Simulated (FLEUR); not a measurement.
## Fixed-spin-moment curve of Mn3Si with FLEUR

Wanted: E(M) for Mn3Si, with its minima.

Calculated with FLEUR MaX-R8.1; LDA (VWN); all-electron FLAPW, Dirac cores, scalar-relativistic bands.

### 1. The structure

The structure is cubic, space group Fm-3m (No. 225). The conventional cell has a = 5.722 Å, b = 5.722 Å, c = 5.722 Å, α = 90.00°, β = 90.00°, γ = 90.00°. Nearest to Mn lie 8 Mn at 2.48 Å and 6 Si at 2.86 Å. Nearest to Mn lie 4 Si at 2.48 Å and 4 Mn at 2.48 Å. Nearest to Si lie 14 Mn at 2.48 to 2.86 Å. Farther neighbours are not listed.

Structure file:

```cif
data_structure
_symmetry_space_group_name_H-M 'P 1'
_symmetry_Int_Tables_number 1
_cell_length_a 4.0461
_cell_length_b 4.0461
_cell_length_c 4.0461
_cell_angle_alpha 60.000
_cell_angle_beta 60.000
_cell_angle_gamma 60.000
_cell_volume 46.84
loop_
_atom_site_label
_atom_site_type_symbol
_atom_site_fract_x
_atom_site_fract_y
_atom_site_fract_z
_atom_site_occupancy
Mn1 Mn 0.50000 0.50000 0.50000 1
Mn2 Mn 0.25000 0.25000 0.25000 1
Mn3 Mn 0.75000 0.75000 0.75000 1
Si4 Si 0.00000 0.00000 0.00000 1
```

### 2. Unconstrained state

The free run tells which range of moments is worth scanning.

inpgen writes inp.xml from crystal.txt; cutoffs, mixing, functional, smearing and local orbitals are then set in the file. The k list default-1 (kpts.xml, not shown) is a Γ-centred 8×8×8 mesh; where the ranks do not divide the number of points, some are split in two of half the weight.

inp.xml reads:

```
<?xml version="1.0" encoding="UTF-8" standalone="no"?>
<fleurInput fleurInputVersion="0.39">
   <comment>
      Mn3Si
   </comment>
   <calculationSetup>
      <cutoffs Kmax="3.6" Gmax="10.8" GmaxXC="10.8" numbands="0"/>
      <scfLoop itmax="90" minDistance="0.00002" maxIterBroyd="15" imix="Anderson" alpha="0.05" precondParam="0.7" spinf="2.0" sdNocoIR="T"/>
      <coreElectrons ctail="T" frcor="F" kcrel="0" coretail_lmax="0"/>
      <xcFunctional name="vwn" relativisticCorrections="F"/>
      <magnetism jspins="2"/>
      <soc l_soc="F" theta="0.0" phi="0.0" spav="F"/>
      <expertModes spex="0" secvar="F"/>
      <geometryOptimization l_f="F" forcealpha="1.0" forcemix="BFGS" epsdisp="0.00001" epsforce="0.00001"/>
      <ldaU l_linMix="F" mixParam="0.05" spinf="1.0"/>
   </calculationSetup>
   <cell>
      <bzIntegration valenceElectrons="49.0" mode="hist" fermiSmearingEnergy="0.00293995">
         <kPointListSelection listName="default-1"/>
         <xi:include xmlns:xi="http://www.w3.org/2001/XInclude" href="kpts.xml"> </xi:include>
      </bzIntegration>
      <xi:include xmlns:xi="http://www.w3.org/2001/XInclude" href="sym.xml"> </xi:include>
      <bulkLattice scale="1.0">
         <bravaisMatrix>
            <row-1>    0.0000000000000000     5.4065064424806000     5.4065064424806000</row-1>
            <row-2>    5.4065064424806000     0.0000000000000000     5.4065064424806000</row-2>
            <row-3>    5.4065064424806000     5.4065064424806000     0.0000000000000000</row-3>
         </bravaisMatrix>
      </bulkLattice>
   </cell>
   <atomSpecies>
      <species name="Manganese 3.500" element="Mn" atomicNumber="25">
         <mtSphere radius="2.28" gridPoints="753" logIncrement="0.016"/>
         <atomicCutoffs lmax="6" lnonsphr="6"/>
         <electronConfig flipSpins="F">
            <coreConfig>(1s1/2) (2s1/2) (2p1/2) (2p3/2)</coreConfig>
            <valenceConfig>(3s1/2) (3p1/2) (3p3/2) (4s1/2) (3d3/2) (3d5/2)</valenceConfig>
            <stateOccupation state="(3d3/2)" spinUp="1.25" spinDown="0.75"/>
            <stateOccupation state="(3d5/2)" spinUp="3.0" spinDown="0.0"/>
         </electronConfig>
         <energyParameters s="4" p="4" d="3" f="4"/>
         <lo type="SCLO" l="0" n="3" eDeriv="0"/>
         <lo type="SCLO" l="1" n="3" eDeriv="0"/>
      </species>
      <species name="Silicon (Si)" element="Si" atomicNumber="14">
         <mtSphere radius="2.28" gridPoints="753" logIncrement="0.015"/>
         <atomicCutoffs lmax="6" lnonsphr="6"/>
         <electronConfig flipSpins="F">
            <coreConfig>(1s1/2) (2s1/2) (2p1/2) (2p3/2)</coreConfig>
            <valenceConfig>(3s1/2) (3p1/2) (3p3/2)</valenceConfig>
            <stateOccupation state="(3p1/2)" spinUp="0.333333" spinDown="0.333333"/>
            <stateOccupation state="(3p3/2)" spinUp="0.666667" spinDown="0.666667"/>
         </electronConfig>
         <energyParameters s="3" p="3" d="3" f="4"/>
      </species>
   </atomSpecies>
   <atomGroups>
      <atomGroup species="Manganese 3.500">
         <relPos label="                   1">1.000/2.000 1.000/2.000 1.000/2.000</relPos>
         <force calculate="T" relaxXYZ="TTT"/>
      </atomGroup>
      <atomGroup species="Manganese 3.500">
         <relPos label="                   2">1.000/4.000 1.000/4.000 1.000/4.000</relPos>
         <relPos label="                   3">-1.000/4.000 -1.000/4.000 -1.000/4.000</relPos>
         <force calculate="T" relaxXYZ="TTT"/>
      </atomGroup>
      <atomGroup species="Silicon (Si)">
         <relPos label="                   4">.0000000000 .0000000000 .0000000000</relPos>
         <force calculate="T" relaxXYZ="TTT"/>
      </atomGroup>
   </atomGroups>
   <output dos="F" band="F" slice="F">
      <bandDOS minEnergy="-.5*Htr" maxEnergy="0.5*Htr" sigma="0.015" storeEVData="T"/>
      <plotting iplot="0" polar="F">
         <plot TwoD="T" vec1="  1.0  0.0  0.0" vec2="  0.0  1.0  0.0" vec3="  0.0  0.0  1.0" zero="  0.0  0.0  0.0" file="plot"/>
      </plotting>
      <moessbauerParams electricFieldGradient="F" isomerShift="F" coreHyperfine="F" valenceHyperfine="F"/>
   </output>
</fleurInput>
```

crystal.txt reads:

```
Mn3Si
&input film=F cartesian=F /
0.00000000000  2.86100000000  2.86100000000
2.86100000000  0.00000000000  2.86100000000
2.86100000000  2.86100000000  0.00000000000
1.8897261246
1.0 1.0 1.0

4
25 0.50000000000  0.50000000000  0.50000000000 : 3.500
25 0.25000000000  0.25000000000  0.25000000000 : 3.500
25 0.75000000000  0.75000000000  0.75000000000 : 3.500
14 0.00000000000  0.00000000000  0.00000000000

&kpt div1=8 div2=8 div3=8 gamma=T /
```

The run is started by

```sh
> OMP_NUM_THREADS=1 inpgen -f crystal.txt > inpgen.log  # inp.xml is then edited as shown
> OMP_NUM_THREADS=1 mpirun -n 4 fleur_MPI > fleur.log
```

Log:

```text
Welcome to FLEUR        (www.flapw.de)
      MaX-Release 8.1          (www.max-centre.eu)

 ========== k-point set info ==========
 Selected k-point list: default-1
 k-point list type: mesh
 0 x 0 x 0
 Number of k points: 32

 ------------Calculation Setup---------------------------
 Number of MPI-tasks      :            4
 Number of PE/node        :            4
 Number of OMP-threads    :            1
 k-points in parallel     :            4
 pe's per k-point         :            1
 No of k-point loops      :            8
 Eigenvalue solver        :       lapack
 Number of basis functions:          286
 Approximate size of matrices (H+S) per k-point:         0.001 GB
 --------------------------------------------------------
 Iteration:     1   Distance:      26.53359273 me/bohr^3
 Iteration:     2   Distance:      25.60986531 me/bohr^3
 Iteration:     3   Distance:      23.27000432 me/bohr^3
 Iteration:     4   Distance:      11.28420161 me/bohr^3
 Iteration:     5   Distance:      13.60765177 me/bohr^3
 Iteration:     6   Distance:      15.67983714 me/bohr^3
 Iteration:     7   Distance:      15.30790411 me/bohr^3
 Iteration:     8   Distance:      16.43460755 me/bohr^3
 Iteration:     9   Distance:      14.06990568 me/bohr^3
 Iteration:    10   Distance:      14.22730885 me/bohr^3
[... 51 iterations left out ...]
 Iteration:    62   Distance:       0.02626546 me/bohr^3
 Iteration:    63   Distance:       0.02318822 me/bohr^3
 Iteration:    64   Distance:       0.00799378 me/bohr^3
 Iteration:    65   Distance:       0.02235291 me/bohr^3
 Iteration:    66   Distance:       0.00070152 me/bohr^3
 Iteration:    67   Distance:       0.00210520 me/bohr^3
 Iteration:    68   Distance:       0.00194957 me/bohr^3
 Iteration:    69   Distance:       0.00077799 me/bohr^3
 Iteration:    70   Distance:       0.00054732 me/bohr^3
 Iteration:    71   Distance:       0.00001620 me/bohr^3

 ********************************************************************
 Run finished successfully
 Stop message:
   all done
 ********************************************************************

--- out.xml (last complete iteration) ---
<iteration numberForCurrentRun="   71" overallNumber="   71">
         [... left out ...]
         <bandgap value="0.0094773014" units="eV"/>
         <sumValenceSingleParticleEnergies value="-32.1117249977" units="Htr"/>
         <FermiEnergy value="0.3911460911" units="Htr"/>
         <valenceDensity>
            <mtCharges spin="1">
               <mtCharge atomType="1" total="8.0862972" s="1.1862178" p="3.1825513" d="3.6982546" f="0.0163312"/>
               <mtCharge atomType="2" total="6.5909789" s="1.1540898" p="3.1709100" d="2.2505097" f="0.0122202"/>
               <mtCharge atomType="3" total="1.3084388" s="0.4979418" p="0.6789880" d="0.1135157" f="0.0143269"/>
            </mtCharges>
            <mtCharges spin="2">
               <mtCharge atomType="1" total="5.6939663" s="1.1648596" p="3.1649312" d="1.3436709" f="0.0168355"/>
               <mtCharge atomType="2" total="7.2767755" s="1.1593840" p="3.1804937" d="2.9257164" f="0.0092082"/>
               <mtCharge atomType="3" total="1.2756280" s="0.4752347" p="0.6564561" d="0.1242370" f="0.0157838"/>
            </mtCharges>
            <spinDependentCharge spin="1" total="25.0422670" interstitial="2.4655731" mtSpheres="22.5766939"/>
            <spinDependentCharge spin="2" total="23.9577330" interstitial="2.4345878" mtSpheres="21.5231452"/>
            <totalCharge value="49.0000000000"/>
         </valenceDensity>
         [... left out ...]
         <allElectronCharges>
            <spinDependentCharge spin="1" total="45.0422670" interstitial="2.4660066" mtSpheres="42.5762604"/>
            <spinDependentCharge spin="2" total="43.9577330" interstitial="2.4350208" mtSpheres="41.5227122"/>
            <totalCharge value="88.9999999887"/>
         </allElectronCharges>
         <magneticMomentsInMTSpheres units="muBohr">
            <globalMagMoment atomType="1" vec="0.00000   0.00000   2.39233"/>
            <localMagMoment atomType="1" vec="0.00000   0.00000   2.39233"/>
            <globalMagMoment atomType="2" vec="0.00000   0.00000  -0.68580"/>
            <localMagMoment atomType="2" vec="0.00000   0.00000  -0.68580"/>
            <globalMagMoment atomType="3" vec="0.00000   0.00000   0.03281"/>
            <localMagMoment atomType="3" vec="0.00000   0.00000   0.03281"/>
         </magneticMomentsInMTSpheres>
         <moessbauerParams unitsHFF="kG" unitsIS="e/bohr^3" unitsEFG="Htr/bohr^2">
         </moessbauerParams>
         <totalEnergy value="    -3758.7421855693" units="Htr">
            <sumOfEigenvalues value="    -2162.9348311488">
               <coreElectrons value="-2130.8231061512"/>
               <valenceElectrons value="-32.1117249977"/>
            </sumOfEigenvalues>
            <densityCoulombPotentialIntegral value="-5738.2146162667"/>
            <densityEffectivePotentialIntegral value="-5963.6467548751"/>
            <chargeDenXCDenIntegral value="-170.3697564008"/>
            <FockExchangeEnergyValence value="0.0000000000"/>
            <FockExchangeEnergyCore value="0.0000000000"/>
            <atomTypeDependentContributions atomType="1">
               <electronNucleiInteractionDifferentMTs value="1379.1527480557"/>
               <MadelungTerm value="-11.0001221086"/>
            </atomTypeDependentContributions>
            <atomTypeDependentContributions atomType="2">
               <electronNucleiInteractionDifferentMTs value="2759.2783915372"/>
               <MadelungTerm value="-21.0853734475"/>
            </atomTypeDependentContributions>
            <atomTypeDependentContributions atomType="3">
               <electronNucleiInteractionDifferentMTs value="342.8268334615"/>
               <MadelungTerm value="-6.6335761509"/>
            </atomTypeDependentContributions>
            <tkbTimesEntropy value="0.0029467179"/>
            <freeEnergy value="-3758.7451322872"/>
            <extrapolationTo0K value="-3758.7436589283"/>
         </totalEnergy>
         <densityConvergence units="me/bohr^3">
            <chargeDensity spin="1" distance="0.0000080703"/>
            <chargeDensity spin="2" distance="0.0000082983"/>
            <overallChargeDensity distance="0.0000023617"/>
            <spinDensity distance="0.0000161989"/>
         </densityConvergence>
      </iteration>
```

Wall time 26 s (4 MPI ranks of AMD EPYC 9R45, shared host); peak memory 0.25 GiB; 1.7 min of CPU time.

Spin moment in the muffin-tin sphere by atom:

| atom | spin moment in the muffin-tin sphere (μB) |
| --- | --- |
| Mn1 | 2.39 |
| Mn2 | -0.69 |
| Mn3 | -0.69 |
| Si4 | 0.03 |

This step gave:

```
free energy                                                       : -102280.6656 eV
program's band gap on this mesh (in a metal only a level spacing) : 0.009477 eV
magnetization                                                     : 1.085 μB
final state                                                       : ferrimagnetic
```

The typed pattern was not kept: a seeded moment turned or collapsed.

After 71 cycles the largest moment stands at 2.39 μB.

### 3. No spin polarisation

Changes to inp.xml since step 2:

```diff
@@ -10,3 +10,3 @@
       <xcFunctional name="vwn" relativisticCorrections="F"/>
-      <magnetism jspins="2"/>
+      <magnetism jspins="1"/>
       <soc l_soc="F" theta="0.0" phi="0.0" spav="F"/>
@@ -31,3 +31,3 @@
    <atomSpecies>
-      <species name="Manganese 3.500" element="Mn" atomicNumber="25">
+      <species name="Manganese (Mn)" element="Mn" atomicNumber="25">
          <mtSphere radius="2.28" gridPoints="753" logIncrement="0.016"/>
@@ -37,4 +37,4 @@
             <valenceConfig>(3s1/2) (3p1/2) (3p3/2) (4s1/2) (3d3/2) (3d5/2)</valenceConfig>
-            <stateOccupation state="(3d3/2)" spinUp="1.25" spinDown="0.75"/>
-            <stateOccupation state="(3d5/2)" spinUp="3.0" spinDown="0.0"/>
+            <stateOccupation state="(3d3/2)" spinUp="1.000000" spinDown="1.000000"/>
+            <stateOccupation state="(3d5/2)" spinUp="1.500000" spinDown="1.500000"/>
          </electronConfig>
@@ -57,3 +57,3 @@
    <atomGroups>
-      <atomGroup species="Manganese 3.500">
+      <atomGroup species="Manganese (Mn)">
          <relPos label="                   1">1.000/2.000 1.000/2.000 1.000/2.000</relPos>
@@ -61,3 +61,3 @@
       </atomGroup>
-      <atomGroup species="Manganese 3.500">
+      <atomGroup species="Manganese (Mn)">
          <relPos label="                   2">1.000/4.000 1.000/4.000 1.000/4.000</relPos>
```

crystal.txt reads:

```
Mn3Si
&input film=F cartesian=F /
0.00000000000  2.86100000000  2.86100000000
2.86100000000  0.00000000000  2.86100000000
2.86100000000  2.86100000000  0.00000000000
1.8897261246
1.0 1.0 1.0

4
25 0.50000000000  0.50000000000  0.50000000000
25 0.25000000000  0.25000000000  0.25000000000
25 0.75000000000  0.75000000000  0.75000000000
14 0.00000000000  0.00000000000  0.00000000000

&kpt div1=8 div2=8 div3=8 gamma=T /
```

Log:

```text
[banner, memory and clock lines left out]
Welcome to FLEUR        (www.flapw.de)
      MaX-Release 8.1          (www.max-centre.eu)

 ========== k-point set info ==========
 Selected k-point list: default-1
 k-point list type: mesh
 0 x 0 x 0
 Number of k points: 32

 [... set-up left out ...]
 Iteration:     1   Distance:      20.73779917 me/bohr^3
 Iteration:     2   Distance:      14.22849787 me/bohr^3
 Iteration:     3   Distance:      12.58909291 me/bohr^3
 Iteration:     4   Distance:       6.39705747 me/bohr^3
 Iteration:     5   Distance:       3.83835160 me/bohr^3
 Iteration:     6   Distance:       1.62399962 me/bohr^3
 Iteration:     7   Distance:       3.80266473 me/bohr^3
 Iteration:     8   Distance:       0.32966383 me/bohr^3
[... lines left out ...]
 Iteration:    14   Distance:       0.00200257 me/bohr^3
 Iteration:    15   Distance:       0.00017944 me/bohr^3
 Iteration:    16   Distance:       0.00013558 me/bohr^3
 Iteration:    17   Distance:       0.00010865 me/bohr^3
 Iteration:    18   Distance:       0.00003377 me/bohr^3
 Iteration:    19   Distance:       0.00000897 me/bohr^3

 ********************************************************************
 Run finished successfully
 Stop message:
   all done
 ********************************************************************

--- out.xml (last complete iteration) ---
<iteration numberForCurrentRun="   19" overallNumber="   19">
         [... left out ...]
         <bandgap value="0.0000000000" units="eV"/>
         <sumValenceSingleParticleEnergies value="-32.1931336582" units="Htr"/>
         <FermiEnergy value="0.3932535776" units="Htr"/>
         [... left out ...]
         <totalEnergy value="    -3758.7282239181" units="Htr">
            <sumOfEigenvalues value="    -2163.2877455821">
               <coreElectrons value="-2131.0946119240"/>
               <valenceElectrons value="-32.1931336582"/>
            </sumOfEigenvalues>
         [... left out ...]
            <freeEnergy value="-3758.7336028225"/>
            <extrapolationTo0K value="-3758.7309133703"/>
         </totalEnergy>
         <densityConvergence units="me/bohr^3">
            <chargeDensity spin="1" distance="0.0000089715"/>
         </densityConvergence>
      </iteration>
```

It took 5 s on 4 MPI ranks; peak memory 0.21 GiB; 19 s of CPU time.

This step gave:

```
free energy                                                       : -102280.3519 eV
program's band gap on this mesh (in a metal only a level spacing) : 0 eV
final state                                                       : non-magnetic (no spin polarisation)
```

Its energy lies +313.7 meV a cell from the free run's.

(Continued in part 2 of 2.)

[Logs and program files are shortened in this print: banners, set-up blocks, solver, clock and traceback lines can be left out without a mark of their own.]

[Logs are printed without paths, hosts, clocks, repeated set-up lines and the standing remarks that a program may print on its own settings, such as how far it seeks lower states.]

[Hosts, paths, dates, database ids (printed as entryN), source tags and the programs' standing remarks are cut or masked in the printed files.]

[Where a cell is said to come from a database of computed structures, the database is the Materials Project.]
